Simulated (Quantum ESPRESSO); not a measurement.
# BaZrO3 (Pm-3m): zone-centre phonons, part 3 of 6

Aim: the zone-centre modes of BaZrO3 (Pm-3m).

Quantum ESPRESSO 7.5; DFT PBE, scalar-relativistic, plane waves, GBRV ultrasoft pseudopotentials.

So far. Step 5 (Linear response at Γ): The acoustic modes at Γ come out as far as 4.1 cm⁻¹ from zero, where they should vanish, a small numerical error; the Born charges miss their sum rule by 0.0070 e, which is good. Step 6 (Modes with the sum rule): The rule moves no optical mode by more than 0.3 cm⁻¹.

## Step 7: Check by a frozen phonon

The atoms are moved along one mode, by 0.015 Å at most in any Cartesian component, and the restoring forces give its frequency without the response code: a check of the response kernel of this functional.

frozen.in reads:

```
&CONTROL
  calculation = 'scf'
  prefix      = 'x'
  outdir      = './tmp'
  pseudo_dir  = './pseudo'
  tprnfor     = .true.
/
&SYSTEM
  ibrav       = 0
  nat         = 5
  ntyp        = 3
  ecutwfc     = 55.0
  ecutrho     = 440.0
  occupations = 'fixed'
  nbnd        = 22
/
&ELECTRONS
  conv_thr         = 1.0d-11
  mixing_beta      = 0.7
  electron_maxstep = 100
/
ATOMIC_SPECIES
 Ba    137.3270  Ba.upf
 Zr     91.2240  Zr.upf
 O      15.9990  O.upf
CELL_PARAMETERS angstrom
     4.231512285    0.000000000    0.000000000
     0.000000000    4.231512285    0.000000000
     0.000000000    0.000000000    4.231512285
ATOMIC_POSITIONS crystal
 Ba     0.000002164  -0.000047202   0.000000000
 Zr     0.500005642   0.499878696   0.500000000
 O     -0.000166820   0.498775595   0.500000000
 O      0.500057456   0.003544832   0.500000000
 O      0.500057456   0.498775595   0.000000000
K_POINTS automatic
 6 6 6 0 0 0
```

Started as:

```console
OMP_NUM_THREADS=1 mpirun -n 4 pw.x -nk 4 -in frozen.in > frozen.out
```

What it wrote:

```text
[banners, grids, parts of the stress and lines that vanish by symmetry left out]
[banner, memory and clock lines left out]
Program PWSCF v.7.5

     Message from routine setup:
     using ibrav=0 with symmetry is DISCOURAGED, use correct ibrav instead

     G-vector sticks info

     bravais-lattice index     =            0
     lattice parameter (alat)  =       7.9964  a.u.
     unit-cell volume          =     511.3090 (a.u.)^3
     number of atoms/cell      =            5
     number of atomic types    =            3
     number of electrons       =        40.00
     number of Kohn-Sham states=           22
     kinetic-energy cutoff     =      55.0000  Ry
     charge density cutoff     =     440.0000  Ry
     scf convergence threshold =      1.0E-11
     mixing beta               =       0.7000
     number of iterations used =            8  plain     mixing
     Exchange-correlation= SLA  PW   PBE  PBE
                           (   1   4   3   4   0   0   0)

     celldm(1)=   7.996399  celldm(2)=   0.000000  celldm(3)=   0.000000
     celldm(4)=   0.000000  celldm(5)=   0.000000  celldm(6)=   0.000000

     crystal axes: (cart. coord. in units of alat)
               a(1) = (   1.000000   0.000000   0.000000 )
               a(2) = (   0.000000   1.000000   0.000000 )
               a(3) = (   0.000000   0.000000   1.000000 )

     reciprocal axes: (cart. coord. in units 2 pi/alat)
               b(1) = (  1.000000  0.000000  0.000000 )
               b(2) = (  0.000000  1.000000  0.000000 )
               b(3) = (  0.000000  0.000000  1.000000 )

     PseudoPot. # 1 for Ba read from file:
     ./pseudo/Ba.upf
     Pseudo is Ultrasoft + core correction, Zval = 10.0
     Using radial grid of  907 points,  7 beta functions with:
                l(1) =   0
                l(2) =   0
                l(3) =   1
                l(4) =   1
                l(5) =   2
                l(6) =   2
                l(7) =   3
     Q(r) pseudized with  6 coefficients,  rinner =    1.700   1.700   1.700
                                                       1.700   1.700   1.700
                                                       1.700

     PseudoPot. # 2 for Zr read from file:
     ./pseudo/Zr.upf
     Pseudo is Ultrasoft + core correction, Zval = 12.0
     Using radial grid of  887 points,  6 beta functions with:
                l(1) =   0
                l(2) =   0
                l(3) =   1
                l(4) =   1
                l(5) =   2
                l(6) =   2
     Q(r) pseudized with  6 coefficients,  rinner =    1.200   1.200   1.200
                                                       1.200   1.200

     PseudoPot. # 3 for O  read from file:
     ./pseudo/O.upf
     Pseudo is Ultrasoft + core correction, Zval =  6.0
     Using radial grid of  737 points,  5 beta functions with:
                l(1) =   0
                l(2) =   0
                l(3) =   1
                l(4) =   1
                l(5) =   2
     Q(r) pseudized with  8 coefficients,  rinner =    0.900   0.900   0.900
                                                       0.900   0.900

     atomic species   valence    mass     pseudopotential
     Ba               10.00   137.32700     Ba( 1.00)
     Zr               12.00    91.22400     Zr( 1.00)
     O                 6.00    15.99900     O ( 1.00)

      2 Sym. Ops. (no inversion) found

   Cartesian axes

     site n.     atom                  positions (alat units)
         1        Ba     tau(   1) = (   0.0000022  -0.0000472   0.0000000  )
         2        Zr     tau(   2) = (   0.5000056   0.4998787   0.5000000  )
         3        O      tau(   3) = (  -0.0001668   0.4987756   0.5000000  )
         4        O      tau(   4) = (   0.5000575   0.0035448   0.5000000  )
         5        O      tau(   5) = (   0.5000575   0.4987756   0.0000000  )

     number of k points=    80
                       cart. coord. in units 2pi/alat
        k(    1) = (   0.0000000   0.0000000   0.0000000), wk =   0.0092593
        k(    2) = (   0.0000000   0.0000000   0.1666667), wk =   0.0185185
        k(    3) = (   0.0000000   0.0000000   0.3333333), wk =   0.0185185
        [... further k-points left out ...]

     Dense  grid:    79597 G-vectors     FFT dimensions: (  54,  54,  54)

     Smooth grid:    28257 G-vectors     FFT dimensions: (  40,  40,  40)

     Initial potential from superposition of free atoms

     starting charge      39.9828, renormalised to      40.0000

     negative rho (up, down):  1.557E-01 0.000E+00
     Starting wfcs are   38 randomized atomic wfcs

     per-process dynamical memory:    82.0 Mb

     Self-consistent Calculation

     iteration #  1     ecut=    55.00 Ry     beta= 0.70
     Davidson diagonalization with overlap
     ethr =  1.00E-02,  avg # of iterations =  2.0

     negative rho (up, down):  1.544E-01 0.000E+00

     total energy              =    -266.25666065 Ry
     estimated scf accuracy    <       1.62528398 Ry

     iteration #  2     ecut=    55.00 Ry     beta= 0.70
     Davidson diagonalization with overlap
     ethr =  4.06E-03,  avg # of iterations =  4.9

     negative rho (up, down):  1.526E-01 0.000E+00

     total energy              =    -266.10556739 Ry
     estimated scf accuracy    <       5.01202203 Ry

     iteration #  3     ecut=    55.00 Ry     beta= 0.70
     Davidson diagonalization with overlap
     ethr =  4.06E-03,  avg # of iterations =  3.1

     negative rho (up, down):  1.526E-01 0.000E+00

     total energy              =    -267.09747823 Ry
     estimated scf accuracy    <       0.04666024 Ry

     iteration #  4     ecut=    55.00 Ry     beta= 0.70
     Davidson diagonalization with overlap
     ethr =  1.17E-04,  avg # of iterations =  3.5

     negative rho (up, down):  1.536E-01 0.000E+00

     total energy              =    -267.09506080 Ry
     estimated scf accuracy    <       0.02543647 Ry

     iteration #  5     ecut=    55.00 Ry     beta= 0.70
     Davidson diagonalization with overlap
     ethr =  6.36E-05,  avg # of iterations =  3.1

     negative rho (up, down):  1.538E-01 0.000E+00

     total energy              =    -267.10251173 Ry
     estimated scf accuracy    <       0.00354397 Ry

     iteration #  6     ecut=    55.00 Ry     beta= 0.70
     Davidson diagonalization with overlap
     ethr =  8.86E-06,  avg # of iterations =  3.2

     negative rho (up, down):  1.539E-01 0.000E+00

     total energy              =    -267.10241668 Ry
     estimated scf accuracy    <       0.00116955 Ry

     iteration #  7     ecut=    55.00 Ry     beta= 0.70
     Davidson diagonalization with overlap
     ethr =  2.92E-06,  avg # of iterations =  2.7

     negative rho (up, down):  1.538E-01 0.000E+00

     total energy              =    -267.10245938 Ry
     estimated scf accuracy    <       0.00015218 Ry

     iteration #  8     ecut=    55.00 Ry     beta= 0.70
     Davidson diagonalization with overlap
     ethr =  3.80E-07,  avg # of iterations =  3.8

     negative rho (up, down):  1.538E-01 0.000E+00

     total energy              =    -267.10251140 Ry
     estimated scf accuracy    <       0.00001800 Ry

     iteration #  9     ecut=    55.00 Ry     beta= 0.70
     Davidson diagonalization with overlap
     ethr =  4.50E-08,  avg # of iterations =  2.2

     negative rho (up, down):  1.538E-01 0.000E+00

     total energy              =    -267.10250804 Ry
     estimated scf accuracy    <       0.00001580 Ry

     iteration # 10     ecut=    55.00 Ry     beta= 0.70
     Davidson diagonalization with overlap
     ethr =  3.95E-08,  avg # of iterations =  2.0

     negative rho (up, down):  1.539E-01 0.000E+00

     total energy              =    -267.10250904 Ry
     estimated scf accuracy    <       0.00000154 Ry

     iteration # 11     ecut=    55.00 Ry     beta= 0.70
     Davidson diagonalization with overlap
     ethr =  3.84E-09,  avg # of iterations =  3.6

     negative rho (up, down):  1.539E-01 0.000E+00

     total energy              =    -267.10250960 Ry
     estimated scf accuracy    <       0.00000017 Ry

     iteration # 12     ecut=    55.00 Ry     beta= 0.70
     Davidson diagonalization with overlap
     ethr =  4.29E-10,  avg # of iterations =  2.0

     negative rho (up, down):  1.539E-01 0.000E+00

     total energy              =    -267.10250959 Ry
     estimated scf accuracy    <       0.00000004 Ry

     iteration # 13     ecut=    55.00 Ry     beta= 0.70
     Davidson diagonalization with overlap
     ethr =  9.65E-11,  avg # of iterations =  3.5

     negative rho (up, down):  1.539E-01 0.000E+00

     total energy              =    -267.10250961 Ry
     estimated scf accuracy    <          1.5E-09 Ry

     iteration # 14     ecut=    55.00 Ry     beta= 0.70
     Davidson diagonalization with overlap
     ethr =  3.78E-12,  avg # of iterations =  2.5

     negative rho (up, down):  1.539E-01 0.000E+00

     total energy              =    -267.10250961 Ry
     estimated scf accuracy    <          6.4E-10 Ry

     iteration # 15     ecut=    55.00 Ry     beta= 0.70
     Davidson diagonalization with overlap
     ethr =  1.61E-12,  avg # of iterations =  3.5

     negative rho (up, down):  1.539E-01 0.000E+00

     total energy              =    -267.10250961 Ry
     estimated scf accuracy    <          1.2E-10 Ry

     iteration # 16     ecut=    55.00 Ry     beta= 0.70
     Davidson diagonalization with overlap
     ethr =  2.98E-13,  avg # of iterations =  2.0

     negative rho (up, down):  1.539E-01 0.000E+00

     End of self-consistent calculation

          k = 0.0000 0.0000 0.0000 (  3575 PWs)   bands (ev):

   -37.6165 -15.7445 -15.7429 -15.7429 -15.7224  -6.6928  -6.3942  -6.3938
    -0.8590  -0.8590  -0.8589   8.0895   8.0895   8.0902   8.6154   8.6154
     8.6161   9.3285   9.3294   9.3294  12.7363  12.7364

          k = 0.0000 0.0000 0.1667 (  3551 PWs)   bands (ev):

   -37.6159 -15.8660 -15.7427 -15.7414 -15.6407  -6.6918  -6.3886  -6.2321
    -0.8430  -0.8430  -0.8148   7.6550   8.0125   8.0135   8.3801   8.3837
     8.4429   8.7159   9.2413   9.2418  12.8157  13.3077

     [... levels at further k-points left out ...]

     highest occupied, lowest unoccupied level (ev):     9.5667   12.7363

!    total energy              =    -267.10250961 Ry
     estimated scf accuracy    <          9.5E-12 Ry

     The total energy is the sum of the following terms:
     one-electron contribution =     -53.99680204 Ry
     hartree contribution      =      50.69137328 Ry
     xc contribution           =     -67.69316298 Ry
     ewald contribution        =    -196.10391786 Ry

     convergence has been achieved in  16 iterations

     negative rho (up, down):  1.539E-01 0.000E+00

     Forces acting on atoms (cartesian axes, Ry/au):

     atom    1 type  1   force =    -0.00004045    0.00086009    0.00000000
     atom    2 type  2   force =    -0.00006929    0.00147864    0.00000000
     atom    3 type  3   force =     0.00035424    0.00259943    0.00000000
     atom    4 type  3   force =    -0.00012226   -0.00753759    0.00000000
     atom    5 type  3   force =    -0.00012224    0.00259943    0.00000000

     Total force =     0.008568     Total SCF correction =     0.000000

     XML data file, charge density, pseudopotentials, collected wavefunctions
```

Elapsed: 52 s, on 4 MPI ranks of Arm Neoverse V1, shared host.

This step gave:

* gap on the k-mesh: 3.170 eV
* frequency from the forces: 468.5 cm⁻¹
* frequency from linear response: 468.4 cm⁻¹

The forces give 468.5 cm⁻¹ against 468.4 cm⁻¹ from linear response after the sum rule.

[end of part 3 of 6]

[Host names and launcher messages were left out of these logs when they were recorded.]

[Logs are printed without paths, hosts, clocks, repeated set-up lines and the standing remarks that a program may print on its own settings, such as how far it seeks lower states.]

[Hosts, paths, dates, database ids (printed as entryN), source tags and the programs' standing remarks are cut or masked in the printed files.]
